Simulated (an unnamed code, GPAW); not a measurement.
# 2H-NbSSe under Y2NS2 MXene, AA in an electric field

How does 2H-NbSSe under Y2NS2 MXene, AA screen a perpendicular field?

Calculated with GPAW 26.7.0 and the unnamed code; unnamed-code plane waves; layer without images along its normal, relaxation of atoms and in-plane cell, with D3(BJ) dispersion; PAW set soft_1, in the first sound run; inputs show where later runs differ.

## (1) The structure

The cell holds 8 atoms: 1 Se, 1 Nb, 3 S, 2 Y and 1 N. Cell: a = 3.406 Å, b = 3.406 Å, c = 27.024 Å, α = 90.0°, β = 90.0°, γ = 120.0°. Regions: layer 1: 2H-NbSSe, 3 atoms (1 Se, 1 Nb and 1 S); layer 2: Y2NS2 MXene, 5 atoms (2 S, 2 Y and 1 N). Vacuum lies along c.

Coordinates:

```cif
data_structure
_symmetry_space_group_name_H-M 'P 1'
_symmetry_Int_Tables_number 1
_cell_length_a 3.4056
_cell_length_b 3.4056
_cell_length_c 27.0238
_cell_angle_alpha 90.000
_cell_angle_beta 90.000
_cell_angle_gamma 120.000
_cell_volume 271.44
loop_
_atom_site_label
_atom_site_type_symbol
_atom_site_fract_x
_atom_site_fract_y
_atom_site_fract_z
_atom_site_occupancy
Se1 Se 0.33333 0.66667 0.25903 1
Nb2 Nb 0.00000 0.00000 0.32730 1
S3 S 0.33333 0.66667 0.38717 1
S4 S 0.33333 0.66667 0.49818 1
Y5 Y 0.66667 0.33333 0.56984 1
N6 N 0.00000 0.00000 0.61958 1
Y7 Y 0.33333 0.66667 0.66931 1
S8 S 0.66667 0.33333 0.74097 1
```

## (2) Relaxing the atoms

The atoms are relaxed first, since the surface dipole, and with it the work function, follows the positions of the outer layers.

input.yaml reads:

```yaml
crystal:
  lattice:
    - [3.40563, 0.0, 0.0]
    - [-1.702815, 2.9493620959, 0.0]
    - [0.0, 0.0, 27.0238291964]
  atoms:
    - { symbol: Se, position: [0.3333333333, 0.6666666667, 0.2590306484] }
    - { symbol: Nb, position: [0.0, 0.0, 0.3273008784] }
    - { symbol: S, position: [0.3333333333, 0.6666666667, 0.3871684391] }
    - { symbol: S, position: [0.3333333333, 0.6666666667, 0.4981815741] }
    - { symbol: "Y", position: [0.6666666667, 0.3333333333, 0.5698408588] }
    - { symbol: "N", position: [0.0, 0.0, 0.6195754629] }
    - { symbol: "Y", position: [0.3333333333, 0.6666666667, 0.6693100669] }
    - { symbol: S, position: [0.6666666667, 0.3333333333, 0.7409693516] }
  periodic: [true, true, false]
kpoints:
  mp_grid: { grid: [9, 9, 1] }
hamiltonian:
  xc: pbe
  dispersion: d3bj
  pseudopotentials: { kind: paw, paw: { folder: soft_1 } }
scf:
  occupations: { method: fermi_dirac, width: 0.05 }
relax:
  f_tol: 0.01
  max_steps: 90
  cell: {}
```

Launch:

```sh
> dft run input.yaml --threads 4 --pin off --max-ram 8192MiB --backend cpu --events-out ev --progress --plain --runs-dir out
```

Numbers of over 12 decimals in the logs are rounded to 6 here.

What it wrote:

```text
Warning: crystal.periodic: the lattice vector that does not repeat stood 0.000° off the slab's normal, 27.024 Å along it as the deck builds it. The run solves the slab on a vector along the normal, 49.848 Å long, with every atom where it was (on the deck's vector they left 14.00 Å outside them, and the widest stretch free of ions among them is 3.00 Å). A fractional position that the run reports is one of the run's ce [...]
crystal.periodic: the lattice vector that does not repeat stood 0.000° off the slab's normal, 27.024 Å along it as the deck builds it. The run solves the slab on a vector along the normal, 49.848 Å long, with every atom where it was (on the deck's vector they left 14.00 Å outside them, and the widest stretch free of ions among them is 3.00 Å). A fractional position that the run reports is one of the run's cell, which [...]
Engine: dft, aarch64-unknown-linux-gnu
Pseudopotentials: kind: paw
Pseudopotential: Se, paw, valence charge 16, recommended cutoff 420 eV (normal), soft_1/Se.paw
Pseudopotential: Nb, paw, valence charge 13, recommended cutoff 420 eV (normal), soft_1/Nb.paw
Pseudopotential: S, paw, valence charge 6, recommended cutoff 420 eV (normal), soft_1/S.paw
Pseudopotential: Y, paw, valence charge 11, recommended cutoff 420 eV (normal), soft_1/Y.paw
Pseudopotential: N, paw, valence charge 5, recommended cutoff 420 eV (normal), soft_1/N.paw
Functional definition: PBE
  parameter kappa = 0.804
  parameter beta = 0.066725
  exchange = pbe_x(kappa = kappa, mu = beta*pi^2/3)
  correlation = pbe_c(beta = beta)
Crystal: 8 atoms, lattice volume = 500.692 Å³
Basis set: ecut = 420 eV, 9791 PW (Γ), exchange–correlation on 48×48×720 points (8 copies of the dense FFT grid, shifted against one another)
Bands: 45, of which v1, the nominal top of the filled ones, is band 37 counted from 1 (36 counted from 0)
Symmetry: 6 space group operations
Space group: P3m1 (ITA 156), of the structure as read, at distance tolerance 7.9e-5 Å
k-points: 12 of 81 (time reversal used)
Non-local potential: Se, projectors of the file, l = 0: 2, l = 1: 2, l = 2: 3, l = 3: 1
Non-local potential: Nb, projectors of the file, l = 0: 3, l = 1: 2, l = 2: 2, l = 3: 1
Non-local potential: S, projectors of the file, l = 0: 2, l = 1: 2, l = 2: 1
Non-local potential: Y, projectors of the file, l = 0: 3, l = 1: 2, l = 2: 2, l = 3: 1
Non-local potential: N, projectors of the file, l = 0: 2, l = 1: 2, l = 2: 1
PAW form: soft (Blöchl's): semilocal exchange-correlation on the pseudo side does not see the compensation charge
PAW one-centre angular grid: Se, 590 points (default); XC on 64 Gauss nodes
PAW one-centre angular grid: Nb, 590 points (default); XC on 64 Gauss nodes
PAW one-centre angular grid: S, 110 points (default); XC on 64 Gauss nodes
PAW one-centre angular grid: Y, 590 points (default); XC on 64 Gauss nodes
PAW one-centre angular grid: N, 110 points (default); XC on 64 Gauss nodes
Initial density: superposition of atomic densities (neutral atoms: chi_scale 0, normalization atom)
Initial wavefunctions: pseudopotential atomic-orbital guess
Functional: x = pbe(κ = 0.804, μ = 0.219515), c = pbe(β = 0.066725)
SCF iter   1: F=—  HF=-20827.657506 eV  |F-HF|=—  |Δ(HF+E_count)|=         —  Δρ=5.49e-2  dr2=2.59e2  ethr=3.10e-3  ⟨swp⟩=12.5  Hψ=3486  notcnv=0  defer=2
preconditioner: auto → LDOS  [metal: Δε(μ)=0.127 eV  Ē_g=8.324 eV  σ=0.050 eV  W_gap=0.44  n_scr=30 (ndim 8)  ℏωp=10.5 eV  f_vac=0.662  D(μ)=3.53/eV (n_scr^D=16)  β→1.0]
SCF iter   2: F=—  HF=-20837.949359 eV  |F-HF|=—  |Δ(HF+E_count)|=    1.03e1  Δρ=1.20e-1  dr2=7.45e2  ethr=3.10e-3  ⟨swp⟩=5.8  Hψ=1806  notcnv=0  defer=21  recentre
SCF iter   3: F=—  HF=-20821.028242 eV  |F-HF|=—  |Δ(HF+E_count)|=    1.69e1  Δρ=2.02e-2  dr2=4.73e1  ethr=3.10e-3  ⟨swp⟩=6.2  Hψ=1895  notcnv=0  defer=5
SCF iter   4: F=—  HF=-20820.358514 eV  |F-HF|=—  |Δ(HF+E_count)|=   6.70e-1  Δρ=9.30e-3  dr2=1.49e1  ethr=3.10e-3  ⟨swp⟩=3.7  Hψ=969  notcnv=0  defer=21
SCF iter   5: F=—  HF=-20820.242425 eV  |F-HF|=—  |Δ(HF+E_count)|=   1.16e-1  Δρ=7.05e-3  dr2=9.00e0  ethr=3.10e-3  ⟨swp⟩=2.5  Hψ=730  notcnv=0  defer=21
SCF iter   6: F=—  HF=-20820.193443 eV  |F-HF|=—  |Δ(HF+E_count)|=   4.90e-2  Δρ=3.59e-3  dr2=3.98e-1  ethr=3.10e-3  ⟨swp⟩=1.3  Hψ=582  notcnv=0  defer=21
SCF iter   7: F=—  HF=-20820.178086 eV  |F-HF|=—  |Δ(HF+E_count)|=   1.54e-2  Δρ=1.37e-3  dr2=5.38e-2  ethr=5.38e-4  ⟨swp⟩=2.8  Hψ=809  notcnv=0  defer=21
SCF iter   8: F=—  HF=-20820.178426 eV  |F-HF|=—  |Δ(HF+E_count)|=   3.40e-4  Δρ=2.99e-4  dr2=2.00e-3  ethr=7.26e-5  ⟨swp⟩=3.0  Hψ=861  notcnv=0  defer=21
SCF iter   9: F=—  HF=-20820.178732 eV  |F-HF|=—  |Δ(HF+E_count)|=   3.07e-4  Δρ=1.80e-4  dr2=1.60e-3  ethr=2.70e-6  ⟨swp⟩=3.2  Hψ=1097  notcnv=0  defer=21
SCF iter  10: F=—  HF=-20820.178702 eV  |F-HF|=—  |Δ(HF+E_count)|=   3.04e-5  Δρ=4.59e-5  dr2=1.70e-4  ethr=2.17e-6  ⟨swp⟩=1.9  Hψ=632  notcnv=0  defer=21
SCF iter  11: F=—  HF=-20820.178698 eV  |F-HF|=—  |Δ(HF+E_count)|=   4.24e-6  Δρ=2.02e-5  dr2=6.38e-6  ethr=2.29e-7  ⟨swp⟩=1.9  Hψ=762  notcnv=0  defer=21
SCF iter  12: F=—  HF=-20820.178494 eV  |F-HF|=—  |Δ(HF+E_count)|=   2.04e-4  Δρ=6.77e-6  dr2=8.39e-7  ethr=8.62e-9  ⟨swp⟩=3.2  Hψ=1047  notcnv=0  defer=21
SCF iter  13: F=—  HF=-20820.178494 eV  |F-HF|=—  |Δ(HF+E_count)|=   2.31e-7  Δρ=3.33e-6  dr2=1.64e-7  ethr=1.13e-9  ⟨swp⟩=2.8  Hψ=908  notcnv=0  defer=21
SCF iter  14: F=-20820.178494 eV  HF=-20820.178494 eV  |F-HF|=7.65e-9  |Δ(HF+E_count)|=   4.83e-8  Δρ=1.30e-6  dr2=2.62e-8  ethr=1.35e-10  ⟨swp⟩=7.2  Hψ=2462  notcnv=0
SCF 1 converged in 14 iterations: F = -20820.178494 eV  dr2 = 2.62e-8
  greatest PAW one-centre occupation: 1.000 electrons in one spin orbital (limit 2), on the Se atom at site 0 (counted from 0), in its partial waves of l = 2
relax step   1: F+E_penalty+E_count = -20820.17849393 eV  Δ(F+E_penalty+E_count) = +0.000e0 eV  max|allowed force component| = 2.222e0 eV/Å  Δτ_max = 0.0000 Å  P = +4.151 N/m  Ω = 500.692 Å³  fix = [c, alpha, beta]  reactions: c +0.000 N/m  (14 SCF iters, dr2 threshold 1.00e-7 eV, accepted)
Crystal: 8 atoms, lattice volume = 511.429 Å³
Basis set: ecut = 420 eV, 9935 PW (Γ), exchange–correlation on 48×48×720 points (8 copies of the dense FFT grid, shifted against one another)
Initial density: handed on by an earlier stage of this run
Initial wavefunctions: those handed on with the density
SCF iter   1: F=—  HF=-20820.829402 eV  |F-HF|=—  |Δ(HF+E_count)|=         —  Δρ=1.08e-2  dr2=1.30e1  ethr=3.10e-3  ⟨swp⟩=14.0  Hψ=2913  notcnv=0  defer=6
[...]
relax step  15: F+E_penalty+E_count = -20821.22968727 eV  Δ(F+E_penalty+E_count) = -2.086e-2 eV  max|allowed force component| = 1.472e-1 eV/Å  Δτ_max = 0.0399 Å  P = -0.286 N/m  Ω = 564.059 Å³  energy of the carried Pulay correction = -4.720e-3 eV  fix = [c, alpha, beta]  reactions: c -0.000 N/m  (9 SCF iters, dr2 threshold 8.00e-7 eV, accepted)
relax step  16: F+E_penalty+E_count = -20821.23050926 eV  Δ(F+E_penalty+E_count) = -8.220e-4 eV  max|allowed force component| = 7.799e-2 eV/Å  Δτ_max = 0.0198 Å  P = +0.053 N/m  Ω = 562.713 Å³  energy of the carried Pulay correction = -4.626e-3 eV  fix = [c, alpha, beta]  reactions: c +0.000 N/m  (7 SCF iters, dr2 threshold 8.00e-7 eV, accepted)
relax step  17: F+E_penalty+E_count = -20821.23108330 eV  Δ(F+E_penalty+E_count) = -5.740e-4 eV  max|allowed force component| = 2.335e-2 eV/Å  Δτ_max = 0.0141 Å  P = +0.166 N/m  Ω = 562.043 Å³  energy of the carried Pulay correction = -4.579e-3 eV  fix = [c, alpha, beta]  reactions: c +0.000 N/m  (8 SCF iters, dr2 threshold 3.80e-7 eV, accepted)
relax step  18: F+E_penalty+E_count = -20821.23114860 eV  Δ(F+E_penalty+E_count) = -6.530e-5 eV  max|allowed force component| = 4.688e-3 eV/Å  Δτ_max = 0.0036 Å  P = +0.029 N/m  Ω = 562.663 Å³  energy of the carried Pulay correction = -4.622e-3 eV  fix = [c, alpha, beta]  reactions: c +0.000 N/m  (7 SCF iters, dr2 threshold 3.41e-8 eV, accepted)
relax step  19: F+E_penalty+E_count = -20821.24147088 eV  Δ(F+E_penalty+E_count) = -1.032e-2 eV  max|allowed force component| = 4.269e-3 eV/Å  Δτ_max = 0.0000 Å  P = +0.193 N/m  Ω = 562.663 Å³  fix = [c, alpha, beta]  reactions: c +0.000 N/m  stress off target by 1.93e-1 N/m on what of the cell is left free  SCF on the basis re-selected at this cell (its energy is not comparable with the rows above)  (12 SCF iters)
relax step  20: F+E_penalty+E_count = -20821.24150096 eV  Δ(F+E_penalty+E_count) = -3.008e-5 eV  max|allowed force component| = 4.874e-3 eV/Å  Δτ_max = 0.0025 Å  P = +0.015 N/m  Ω = 563.436 Å³  energy of the carried Pulay correction = -6.117e-5 eV  fix = [c, alpha, beta]  reactions: c +0.000 N/m  (7 SCF iters, dr2 threshold 1.75e-8 eV, accepted)
iter 1 solved again at ethr=4.48e-7 eV; its pass at ethr=3.10e-3 eV (dr2=3.32e-4 eV) is discarded
SCF iter   1: F=—  HF=-20821.240051 eV  |F-HF|=—  |Δ(HF+E_count)|=         —  Δρ=4.29e-5  dr2=3.67e-7  ethr=4.48e-7  ⟨swp⟩=6.3  Hψ=6289  notcnv=0
eigensolver tolerance schedule: the retry pair's looser diagonalisation over-reported the residual by 903.25 of it (diagonalisation noise at 0.15 of the residual, at the tolerance the schedule requests for it); recorded, not acted on — ethr = c·dr2/N_el stays at c = 1.0e-1
preconditioner: auto → Resta (q_TF=auto, 1.945 Å⁻¹)  ε∞=2.6  [insulator: Δε(μ)=0.590 eV  Ē_g=7.882 eV  σ=0.050 eV  W_gap=0.99  n_scr=30 (ndim 8)  ℏωp=9.9 eV  f_vac=0.706  D(μ)=0.02/eV (n_scr^D=0)  ε∞_Penn≈2.6  vacuum switching on, ρ_ref=4.5e-3 e/Å³]
SCF iter   2: F=—  HF=-20821.241018 eV  |F-HF|=—  |Δ(HF+E_count)|=   9.66e-4  Δρ=2.17e-5  dr2=6.63e-7  ethr=4.95e-10  ⟨swp⟩=4.9  Hψ=1769  notcnv=0
SCF iter   3: F=—  HF=-20821.241253 eV  |F-HF|=—  |Δ(HF+E_count)|=   2.35e-4  Δρ=1.45e-5  dr2=4.26e-7  ethr=4.95e-10  ⟨swp⟩=2.9  Hψ=775  notcnv=0
SCF iter   4: F=—  HF=-20821.241460 eV  |F-HF|=—  |Δ(HF+E_count)|=   2.07e-4  Δρ=6.81e-6  dr2=8.54e-8  ethr=4.95e-10  ⟨swp⟩=3.0  Hψ=756  notcnv=0
SCF iter   5: F=—  HF=-20821.241546 eV  |F-HF|=—  |Δ(HF+E_count)|=   8.59e-5  Δρ=2.22e-6  dr2=1.16e-8  ethr=1.15e-10  ⟨swp⟩=2.9  Hψ=779  notcnv=0
SCF iter   6: F=—  HF=-20821.241567 eV  |F-HF|=—  |Δ(HF+E_count)|=   2.12e-5  Δρ=4.24e-7  dr2=2.01e-9  ethr=1.56e-11  ⟨swp⟩=2.9  Hψ=843  notcnv=0
SCF iter   7: F=—  HF=-20821.241568 eV  |F-HF|=—  |Δ(HF+E_count)|=   1.49e-6  Δρ=1.32e-7  dr2=1.84e-10  ethr=2.72e-12  ⟨swp⟩=3.2  Hψ=866  notcnv=0
SCF iter   8: F=—  HF=-20821.241568 eV  |F-HF|=—  |Δ(HF+E_count)|=   6.26e-8  Δρ=8.05e-8  dr2=6.26e-11  ethr=1.00e-12  ⟨swp⟩=2.6  Hψ=755  notcnv=0
SCF iter   9: F=—  HF=-20821.241568 eV  |F-HF|=—  |Δ(HF+E_count)|=   5.66e-8  Δρ=4.16e-8  dr2=2.04e-11  ethr=1.00e-12  ⟨swp⟩=9.8  Hψ=3834  notcnv=0
SCF iter  10: F=-20821.241569 eV  HF=-20821.241569 eV  |F-HF|=1.25e-8  |Δ(HF+E_count)|=   1.46e-8  Δρ=1.64e-8  dr2=2.60e-12  ethr=1.00e-12  ⟨swp⟩=9.1  Hψ=2949  notcnv=0
SCF 21 converged in 10 iterations: F = -20821.241569 eV  dr2 = 2.60e-12
relax step  21: F+E_penalty+E_count = -20821.24156852 eV  Δ(F+E_penalty+E_count) = -6.756e-5 eV  max|allowed force component| = 4.856e-3 eV/Å  Δτ_max = 0.0000 Å  P = +0.015 N/m  Ω = 563.436 Å³  fix = [c, alpha, beta]  reactions: c +0.000 N/m  stress off target by 1.49e-2 N/m on what of the cell is left free  SCF on the basis re-selected at this cell (its energy is not comparable with the rows above)  (10 SCF iters)
basis re-selected at this cell: Δ(F+E_penalty+E_count) = -6.756e-5 eV, ΔP = +0.000 N/m vs the last step (what re-selecting the basis moved, of the pressure what is left beyond the Pulay correction that the steps carried, after the strain that the cell walked since its last selection, with what the two solves' SCF thresholds leave and, on support functions, any second-order correction that the steps lacked; it is no m [...]
SCF converged after 10 iterations
Free energy (F): -20821.241569 eV
Harris-Foulkes:  -20821.241569 eV  (|F-HF|=1.25e-8)
Internal energy: -20821.241115 eV  (E = F + TS)
E sigma→0 (E₀):  -20821.241342 eV
Entropy (-TS):   -0.000453 eV (-0.057 meV/atom)
Fermi energy:    -5.861605 eV
--- Per-component energies (eV) ---
  E_band       = -1856.719991
  E_kinetic    = 1567.455200
  E_local      = -355125.375593  (includes V_loc(G=0)·N_el)
  E_nonlocal   = -69.326375
  E_hartree    = 176616.159101
  E_xc         = -939.401223
  E_vxc        = -1032.238687  (∫ρ·V_xc dr)
  E_paw        = -12796.073765  (= ΣΔE_a)
  E_vpaw       = -429.553457  (= ΣTr[D̂ρ^β])
  E_aug_tail   = 0.000577  (compensation charges beyond the density's cutoff)
  E_ewald      = 169927.925485
  E_disp       = -2.604521  (pairwise vdW)
  E_smearing   = -0.000453  (= −TS)
  E_closure    = -0.000000  (closes the sum)
  Σ components = -20821.241569   (vs F -20821.241569, Δ=0.00e0)
--- Forces (eV/Å), atoms counted from 1 ---
  atom   1  Se     0.00000000    -0.00000000     0.00328608
  atom   2  Nb     0.00000000    -0.00000000    -0.00362957
  atom   3  S      0.00000000    -0.00000000    -0.00162816
  atom   4  S      0.00000000     0.00000000     0.00081073
  atom   5  Y      0.00000000    -0.00000000     0.00117981
  atom   6  N      0.00000000     0.00000000    -0.00011912
  atom   7  Y      0.00000000    -0.00000000    -0.00475554
  atom   8  S      0.00000000    -0.00000000     0.00485558
  max |Σ_I F_I| component: 2.14e-7 eV/Å
--- 2D stress c σ (N/m, compression-positive) ---
        0.014929      -0.000000      -0.000000
       -0.000000       0.014929      -0.000000
       -0.000000      -0.000000       0.000000
  P = ½ c Tr σ = 0.0149 N/m
--- Relaxed structure (19 steps of the walk, 17 accepted, 2 SCFs on fresh bases) ---
  F+E_penalty+E_count = -20821.24156852 eV   max|allowed force component| = 4.856e-3 eV/Å   (the final SCF, on the basis selected at the relaxed cell)
  cell:  # Å, volume = 563.4356 Å³
    - [3.612721, 7.66391596810555e-18, 0]
    - [-1.806361, 3.128708, 0]
    - [0, 0, 49.847658]
  atoms:
    - { symbol: Se, position: [0.333333, 0.666667, 0.162541] }
    - { symbol: Nb, position: [1.0632582461704387e-17, -2.3129646347434505e-17, 0.195369] }
    - { symbol: S, position: [0.333333, 0.666667, 0.221997] }
    - { symbol: S, position: [0.333333, 0.666667, 0.264464] }
    - { symbol: Y, position: [0.666667, 0.333333, 0.300018] }
    - { symbol: N, position: [-4.109654087858465e-17, -2.3129646347434856e-17, 0.321986] }
    - { symbol: Y, position: [0.333333, 0.666667, 0.355755] }
    - { symbol: S, position: [0.666667, 0.333333, 0.385079] }
```

The job ended after 2.5 min (4 threads of Arm Neoverse V2, shared host; peak memory 1.2 GiB).

Step by step:

```
step  energy less that of the first step (eV)  largest force component (eV/Å)  volume (Å³)
   1                                   0.0000                          2.2222       500.69
   2                                  -0.4176                          1.2880       511.43
   3                                  -0.5260                          0.8771       547.73
   4                                  -0.6505                          0.1930       533.63
   5                                  -0.6559                          0.1395       534.36
   6                                  -0.6832                          0.2579       538.96
   7                                  -0.6926                          0.2439       541.02
   8                                  -0.7794                          0.3208       547.79
   9                                  -0.9064                          0.8691       553.69
  10                                  -0.9462                          1.7864       565.27
  11                                  -0.3167                          2.6030       586.52
  12                                  -1.0258                          0.8322       565.39
  13                                  -0.9933                          0.8685       554.85
  14                                  -1.0303                          0.5470       555.87
  15                                  -1.0512                          0.1472       564.06
  16                                  -1.0520                          0.0780       562.71
  17                                  -1.0526                          0.0233       562.04
  18                                  -1.0527                          0.0047       562.66
 19*                                  -1.0630                          0.0043       562.66
  20                                  -1.0630                          0.0049       563.44
 21*                                  -1.0631                          0.0049       563.44
```

Relaxation steps marked * repeat the geometry before them on a plane-wave basis chosen anew for their cell, so energy and pressure can jump there. Relaxation steps 11, 13 were tried and not accepted.

The run keeps the 6 symmetry operations that it works with, so distortions that break them were not tested.

```
cell as run  before  after  change
      a (Å)   3.406  3.613  +6.1 %
      b (Å)   3.406  3.613  +6.1 %
```

The atoms that moved most (Å, along periodic axes as changes of fractional coordinates times the final cell, across vacuum about the mean position):

```
atom     dx     dy      dz  length
 Se1  0.000  0.000   1.102   1.102
 Nb2  0.000  0.000   0.894   0.894
  S8  0.000  0.000  -0.829   0.829
  N6  0.000  0.000  -0.693   0.693
  S3  0.000  0.000   0.603   0.603
  Y5  0.000  0.000  -0.444   0.444
  Y7  0.000  0.000  -0.354   0.354
  S4  0.000  0.000  -0.280   0.280
```

This step gave:

```yaml
free_energy: -20821.2416 eV
gap_by_band_count: 0.5903 eV
symmetry_operations: 6
```

The relaxation lowered the energy of the cell by 1.06 eV.

(Continued in part 2 of 4.)

[Logs are printed without paths, hosts, clocks, repeated set-up lines and the standing remarks that a program may print on its own settings, such as how far it seeks lower states.]

[Hosts, paths, dates, database ids (printed as entryN), source tags and the programs' standing remarks are cut or masked in the printed files.]
